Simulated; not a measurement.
# CoSi2/Si/NiSi2: the effect of an inserted layer, part 7 of 7

The clean CoSi2/Si/NiSi2 junction against two with a changed interface. The lower electrode is CoSi2 fluorite(111), the upper one NiSi2 fluorite(111); the barrier is Si diamond(111) (whole bilayers). In the first transport cell, after relaxation, the nearest pair of electrode and barrier is Si–Si at 2.38 Å, along the normal, at the lower face and Si–Si at 2.36 Å, along the normal, at the upper one. Added layers are forced onto the same net, whatever their own spacing. All share a net of side 3.79 Å, which strains the lower electrode by +0.0 %, the upper one by -1.3 % and the barrier by -2.0 %, against typed lattice constants near PBE's. The first steps treat the bulk electrodes alone.

PBE DFT, plane waves, PAW files (the session's first sound run).

So far, transmission at the Fermi level (a spin, zone mean): step 5 (T(E) of the junction, inserted clean, atomic planes in the barrier 6) 0.0645; step 6 (conductance on a fine mesh, inserted clean, atomic planes in the barrier 6) 0.0667; step 8 (T(E) of the junction, inserted 1 monolayer of Ti at the left face, gap between …) 0.0737; step 9 (conductance, inserted 1 monolayer of Ti at the left face, gap between the …) 0.0685; step 11 (T(E) of the junction, inserted 2 monolayer of Hf at the left face, gap between …).

### 12. Conductance, inserted 2 monolayer of Hf at the left face, gap between the electrodes 16.19 Å

Level of this step: PBE DFT, plane waves, PAW files; ballistic transmission by layer matching between semi-infinite leads.

The conductance of the changed junction, on the mesh and energies of the first conductance run.

The input, input.yaml:

```yaml
crystal:
  lattice:
    - [3.79, 0.0, 0.0]
    - [-1.895, 3.2822362803, 0.0]
    - [0.0, 0.0, 81.0840182352]
  atoms:
    - { symbol: Co, position: [0.66666667, 0.33333333, 0.086330206] }
    - { symbol: Si, position: [0.0, 0.0, 0.0958391389] }
    - { symbol: Si, position: [0.66666667, 0.33333333, 0.1149500959] }
    - { symbol: Co, position: [0.0, 0.0, 0.1244590288] }
    - { symbol: Si, position: [0.33333333, 0.66666667, 0.1339679616] }
    - { symbol: Si, position: [0.0, 0.0, 0.1530789187] }
    - { symbol: Co, position: [0.33333333, 0.66666667, 0.1625878515] }
    - { symbol: Si, position: [0.66666667, 0.33333333, 0.1720967843] }
    - { symbol: Si, position: [0.33333333, 0.66666667, 0.1912077414] }
    - { symbol: Co, position: [0.66666667, 0.33333333, 0.2007166742] }
    - { symbol: Si, position: [0.0, 0.0, 0.2102256071] }
    - { symbol: Si, position: [0.66666667, 0.33333333, 0.2293365641] }
    - { symbol: Co, position: [0.0, 0.0, 0.238845497] }
    - { symbol: Si, position: [0.33333333, 0.66666667, 0.2483544298] }
    - { symbol: Si, position: [0.0, 0.0, 0.2674653869] }
    - { symbol: Co, position: [0.33333333, 0.66666667, 0.2769743197] }
    - { symbol: Si, position: [0.66666667, 0.33333333, 0.2864832525] }
    - { symbol: Si, position: [0.33333333, 0.66666667, 0.3055942096] }
    - { symbol: Co, position: [0.66666667, 0.33333333, 0.3151031424] }
    - { symbol: Si, position: [0.0, 0.0, 0.3246120752] }
    - { symbol: Si, position: [0.66666667, 0.33333333, 0.3437230323] }
    - { symbol: Co, position: [0.0, 0.0, 0.3532319651] }
    - { symbol: Si, position: [0.33333333, 0.66666667, 0.362740898] }
    - { symbol: Si, position: [0.0, 0.0, 0.3818518551] }
    - { symbol: Co, position: [0.33333333, 0.66666667, 0.3913607879] }
    - { symbol: Si, position: [0.66666667, 0.33333333, 0.3982580532] }
    - { symbol: Hf, position: [0.0, 0.0, 0.4180132712] }
    - { symbol: Hf, position: [0.33333333, 0.66666667, 0.4460473516] }
    - { symbol: Si, position: [0.33333333, 0.66666667, 0.4794951019] }
    - { symbol: Si, position: [0.66666667, 0.33333333, 0.4900070853] }
    - { symbol: Si, position: [0.66666667, 0.33333333, 0.5192758579] }
    - { symbol: Si, position: [0.0, 0.0, 0.5294478505] }
    - { symbol: Si, position: [0.0, 0.0, 0.5586914344] }
    - { symbol: Si, position: [0.33333333, 0.66666667, 0.5688181286] }
    - { symbol: Si, position: [0.33333333, 0.66666667, 0.5978843727] }
    - { symbol: Ni, position: [0.66666667, 0.33333333, 0.6089148306] }
    - { symbol: Si, position: [0.0, 0.0, 0.6190786868] }
    - { symbol: Si, position: [0.66666667, 0.33333333, 0.6381158269] }
    - { symbol: Ni, position: [0.0, 0.0, 0.6482796831] }
    - { symbol: Si, position: [0.33333333, 0.66666667, 0.6584435393] }
    - { symbol: Si, position: [0.0, 0.0, 0.6774806793] }
    - { symbol: Ni, position: [0.33333333, 0.66666667, 0.6876445355] }
    - { symbol: Si, position: [0.66666667, 0.33333333, 0.6978083917] }
    - { symbol: Si, position: [0.33333333, 0.66666667, 0.7168455318] }
    - { symbol: Ni, position: [0.66666667, 0.33333333, 0.727009388] }
    - { symbol: Si, position: [0.0, 0.0, 0.7371732442] }
    - { symbol: Si, position: [0.66666667, 0.33333333, 0.7562103842] }
    - { symbol: Ni, position: [0.0, 0.0, 0.7663742404] }
    - { symbol: Si, position: [0.33333333, 0.66666667, 0.7765380966] }
    - { symbol: Si, position: [0.0, 0.0, 0.7955752366] }
    - { symbol: Ni, position: [0.33333333, 0.66666667, 0.8057390928] }
    - { symbol: Si, position: [0.66666667, 0.33333333, 0.815902949] }
    - { symbol: Si, position: [0.33333333, 0.66666667, 0.8349400891] }
    - { symbol: Ni, position: [0.66666667, 0.33333333, 0.8451039453] }
    - { symbol: Si, position: [0.0, 0.0, 0.8552678015] }
    - { symbol: Si, position: [0.66666667, 0.33333333, 0.8743049415] }
    - { symbol: Ni, position: [0.0, 0.0, 0.8844687977] }
    - { symbol: Si, position: [0.33333333, 0.66666667, 0.8946326539] }
    - { symbol: Si, position: [0.0, 0.0, 0.913669794] }
kpoints:
  mp_grid: { grid: [8, 8, 1] }
scf:
  occupations: { method: fermi_dirac, width: 0.1 }
  max_iter: 150
hamiltonian:
  xc: pbe
output:
  transmission:
    kmesh: [24, 24]
    e_range: [-0.26, 0.27]
    de: 0.0375
    leads: [[11, 14], [45, 48]]
```

Started as:

```console
$ dft run input.yaml --threads 8 --pin off --max-ram 24576MiB --backend cpu --events-out ev --progress --plain --runs-dir out
```

Numbers of over 12 decimals in the logs are rounded to 6 here.

What it wrote:

```text
[...]
Crystal: 59 atoms, lattice volume = 1008.659 Å³
Basis set: ecut = 420 eV, 19783 PW (Γ)
Bands: 314, of which v1, the nominal top of the filled ones, is band 255 counted from 1 (254 counted from 0)
Symmetry: 6 space group operations
[...]
k-points: 10 of 64 (time reversal used)
[...]
channels       : 1.286458e0 a spin
[...]
slowest decay  : 0.0217 /Å at (0.2917, 0.2500)
[...]
filled         : 21.1 meV under the level at which it is neutral
    channels       : 1.039931e0 a spin
[...]
slowest decay  : 0.0494 /Å at (0.3750, 0.2083)
  junction   : crystal 0 to crystal 1, 20.91 to 60.54 Å
    transmission   : 6.177605e-2 a spin
[...]
resistance     : 2.1119e-2 Ω µm² beyond half of each lead's own
[key lines of the parts left out:]
SCF converged after 13 iterations
Free energy (F): -149744.336958 eV
Fermi energy:    9.362157 eV
```

Run time: 3.6 min. Hardware: 8 threads of Arm Neoverse V2, shared host; peak memory 11 GiB; 24 min of CPU time.

G = 4.4e13 S/m² (1/G = 0.0225 Ω µm²), 0.96 times the clean junction, a change inside the error estimates. The largest error estimate is 16 %, from the mesh across the current. In the worse lead the potential repeats within 8.8 meV, which the program lets pass, though it still puts 13 % of error on the junction's conductance through them.

### 13. The runs side by side

This step: Conductance with and without an inserted layer.

No new run: the results side by side.

Ladder, by row:

```csv
level,run,G (S/m²),resistance beyond half of each lead's own (Ω µm²),core seconds
clean,converged,4.62e13,0.02027,1395
1 monolayer of Ti at the left face,converged,4.86e13,0.01919,1547
2 monolayer of Hf at the left face,converged,4.45e13,0.02112,1444
```

### 14. Summary of results

```
conductance, clean                              : 4.6e13 S/m²
conductance, 1 monolayer of Ti at the left face : 4.9e13 S/m²
conductance, 2 monolayer of Hf at the left face : 4.4e13 S/m²
```

**Reading.** With 1 monolayer of Ti at the left face the conductance is 1.1 times that of the clean junction, a change inside the error estimates. With 2 monolayer of Hf at the left face the conductance is 0.96 times that of the clean junction, a change inside the error estimates. The program's largest error estimate on these conductances is 20 %, from the leads' potential steps, in the run that gave 4.9e13 S/m². No spin-orbit coupling, phonons, disorder or image charges enter; the interfaces are ordered, one cell wide and lattice-matched by strain. Semilocal gaps are too small, which can bring a band edge of the barrier nearer to the Fermi level than it is.

[Logs are printed without paths, hosts, clocks, repeated set-up lines and the standing remarks that a program may print on its own settings, such as how far it seeks lower states.]

[Hosts, paths, dates, database ids (printed as entryN), source tags and the programs' standing remarks are cut or masked in the printed files.]
